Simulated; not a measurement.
# AlP monolayer under uniaxial strain along the armchair direction, normal to a, with the width clamped, part 3 of 3

Aim: how do the optical modes of AlP monolayer shift and split under this strain?

DFT PBE, scalar-relativistic, plane waves, PAW; PAW set soft_1.

So far, highest optical mode at the zone centre (no LO-TO term) (cm⁻¹): step 4 (zone-centre response at rest) 524; step 6 (strain 5 %) 476.

**7. Relaxation of a member: uniaxial strain of -3 % along the armchair direction, normal to a, with the width clamped (continued)**

Relaxation path:

| step | energy less that of the first step (eV) | largest force component (eV/Å) |
| --- | --- | --- |
| 1 | 0.0000 | 0.1599 |
| 2 | -0.0007 | 0.0574 |
| 3 | -0.0008 | 0.0004 |
| 4 | -0.0008 | 0.0004 |

Forces are held to the 4 operations that the run works with; a distortion that breaks them can't arise in this run.

This step gave:

* gap on the k-mesh: 2.219 eV
* area per atom: 6.518 Å²

The largest force component left is 0.43 meV/Å.

**8. Modes of this member: uniaxial strain of -3 % along the armchair direction, normal to a, with the width clamped**

The zone-centre modes follow for uniaxial strain of -3 % along the armchair direction, normal to a, with the width clamped.

input.yaml

```yaml
crystal:
  lattice:
    - [3.9391964368, 0.0, 0.0]
    - [-1.9695982184, 3.3091008593, 0.0]
    - [0.0, 0.0, 24.4]
  atoms:
    - { symbol: Al, position: [0.3313319891, 0.6626639782, 0.4098360656] }
    - { symbol: P, position: [0.6686680109, 0.3373360218, 0.4098360656] }
  periodic: [true, true, false]
kpoints:
  mp_grid: { grid: [9, 9, 1] }
hamiltonian:
  xc: pbe
  pseudopotentials: { kind: paw, paw: { folder: soft_1 } }
scf:
  occupations: { method: fixed }
output:
  eigenvalues: true
phonons:
  method: dfpt
```

Run with:

```
dft run input.yaml --threads 4 --pin off --max-ram 16384MiB --backend cpu --events-out ev --progress --plain --runs-dir out
```

Numbers of over 12 decimals in the logs are rounded to 6 here.

The log of the run:

```text
[...]
Crystal: 2 atoms, lattice volume = 318.059 Å³
Basis set: ecut = 420 eV, 6273 PW (Γ), exchange–correlation on 54×54×360 points (8 copies of the dense FFT grid, shifted against one another)
Bands: 8, of which v1, the nominal top of the filled ones, is band 4 counted from 1 (3 counted from 0)
Symmetry: 4 space group operations
k-points: 25 of 81 (irreducible under 2 space group operations, time reversal used)
[...]
E sigma→0 (E₀):  -1293.369148 eV
Fermi energy:    -5.356701 eV
[...]
--- Band table (eV; the first three rows and the last of 25) ---
[...]
° read free of the cell's end (the report's vacuum.weakly_bound_levels)
[...]
ASR residual: 1.532e-4 → 0.000e0 eV/Å²; symmetrization residual: 3.176e-6 eV/Å²
[...]
ASR residual per site (eV/Å²): 3.01e-5 1.53e-4
  Γ frequencies (cm⁻¹): -55.81 0.00 0.00 0.00 556.73 557.94
[...]
[key lines of the parts left out:]
SCF converged after 9 iterations
Free energy (F): -1293.369148 eV
```

Run time: 8.7 s. Hardware: 4 threads of Arm Neoverse V2, shared host; peak memory 0.71 GiB; 32 s of CPU time.

This step gave:

* sum-rule residual before enforcement: 1.53e-4 eV/Å²
* highest optical mode at the zone centre (no LO-TO term): 557.9 cm⁻¹
* lowest optical zone-centre mode: -55.81 cm⁻¹

Without the LO-TO term. Patterns of degenerate modes are one choice out of their space. The modes at Γ (shares of kinetic energy by element, %) (negative means imaginary):

```
mode  frequency (cm⁻¹)  symmetry  Al %  P %
   1             -55.8        B1    53   47
   2               0.0  acoustic    47   53
   3               0.0  acoustic    47   53
   4               0.0  acoustic    47   53
   5             556.7        A1    53   47
   6             557.9        B2    53   47
```

Displacements in mode 1 (-55.8 cm⁻¹), the largest set to 1:
```
Al1  0.00  0.00  1.00
P2   0.00  0.00 -0.87
```

Displacements in mode 5 (556.7 cm⁻¹), the largest set to 1:
```
Al1  0.00  1.00  0.00
P2   0.00 -0.87  0.00
```

The lowest optical mode is imaginary, 55.8i cm⁻¹, so the energy falls along it, and the highest lies at 557.9 cm⁻¹.

For the highest optical mode at the zone centre (no LO-TO term), step 4 gave 524 cm⁻¹; this run, with strain -3 %, gives 558 cm⁻¹ (+7 %).

**9. The series together**

The members are set side by side, also those not shown above.

Energies are extrapolated to zero smearing, and E0 is that at rest; imaginary frequencies occur in the series; the cell is clamped and the atoms are relaxed. State of the crystal along the series:

```csv
strain (%),E - E0 (meV/atom),gap on mesh (eV)
-3,14.4,2.219
-2,6.329,2.268
-1,1.562,2.315
0,0,2.319
1,1.54,2.204
2,6.07,2.083
3,13.47,1.958
4,23.63,1.829
5,36.41,1.698
```

Optical modes are counted from below at rest and tracked from member to member by their patterns, and modes that stay within 0.3 cm⁻¹ of each other stand once; labels, where given, are those at rest, then, where named, those of the strained cell; imaginary frequencies occur in the series; the cell is clamped and the atoms are relaxed. Optical modes along the series:

```
strain (%)  optical mode 1 A2'' (cm⁻¹)  optical mode 2 E' to A1 single part (cm⁻¹)  optical mode 3 E' single part (cm⁻¹)
        -3                      -55.81                                       556.7                                 557.9
        -2                      -29.84                                       546.2                                 546.1
        -1                       33.98                                       535.2                                 534.8
         0                       54.95                                       523.8                                 523.8
         1                       68.57                                       512.1                                 513.4
         2                       78.76                                       500.1                                 503.4
         3                       86.74                                       487.9                                 493.8
         4                       93.08                                       475.4                                 484.7
         5                        98.1                                       462.7                                 476.1
```

Value and slope at zero strain of a cubic (a lower polynomial where under five rows exist) through the rows within 2 % of rest. Slopes at rest:

```
                               mode  frequency (cm⁻¹)  shift per percent of strain (cm⁻¹)
optical mode 2 E' to A1 single part             523.8                              -11.53
      optical mode 3 E' single part             523.8                               -10.7
```

**10. What came out**

```json
{
 "members": "9",
 "highest optical mode at the zone centre (no LO-TO term), at rest": "523.8 cm⁻¹",
 "optical mode 2 E' to A1 single part, shift per percent": "-11.53 cm⁻¹",
 "optical mode 3 E' single part, shift per percent": "-10.70 cm⁻¹"
}
```

In words: The strain lowers the symmetry: the level at 523.8 cm⁻¹ splits, into 462.7 and 476.1 cm⁻¹ at +5 %. The fastest shift in the table of slopes is -11.5 cm⁻¹ for each percent (optical mode 2 E' to A1 single part). The width is clamped, so the contraction across the strain that a free sheet shows is left out. A mode is imaginary at strain (%) -3 and -2, where this structure is not a minimum. These are harmonic frequencies at zero temperature: anharmonic shifts, linewidths and thermal expansion are left out. The starting cell was built on a prototype and not taken from a measurement. Only the zone centre was solved, so an instability at another wavevector cannot show here. In a sheet the LO-TO splitting vanishes at the zone centre, so no such term is missing here.

[Logs are printed without paths, hosts, clocks, repeated set-up lines and the standing remarks that a program may print on its own settings, such as how far it seeks lower states.]

[Hosts, paths, dates, database ids (printed as entryN), source tags and the programs' standing remarks are cut or masked in the printed files.]
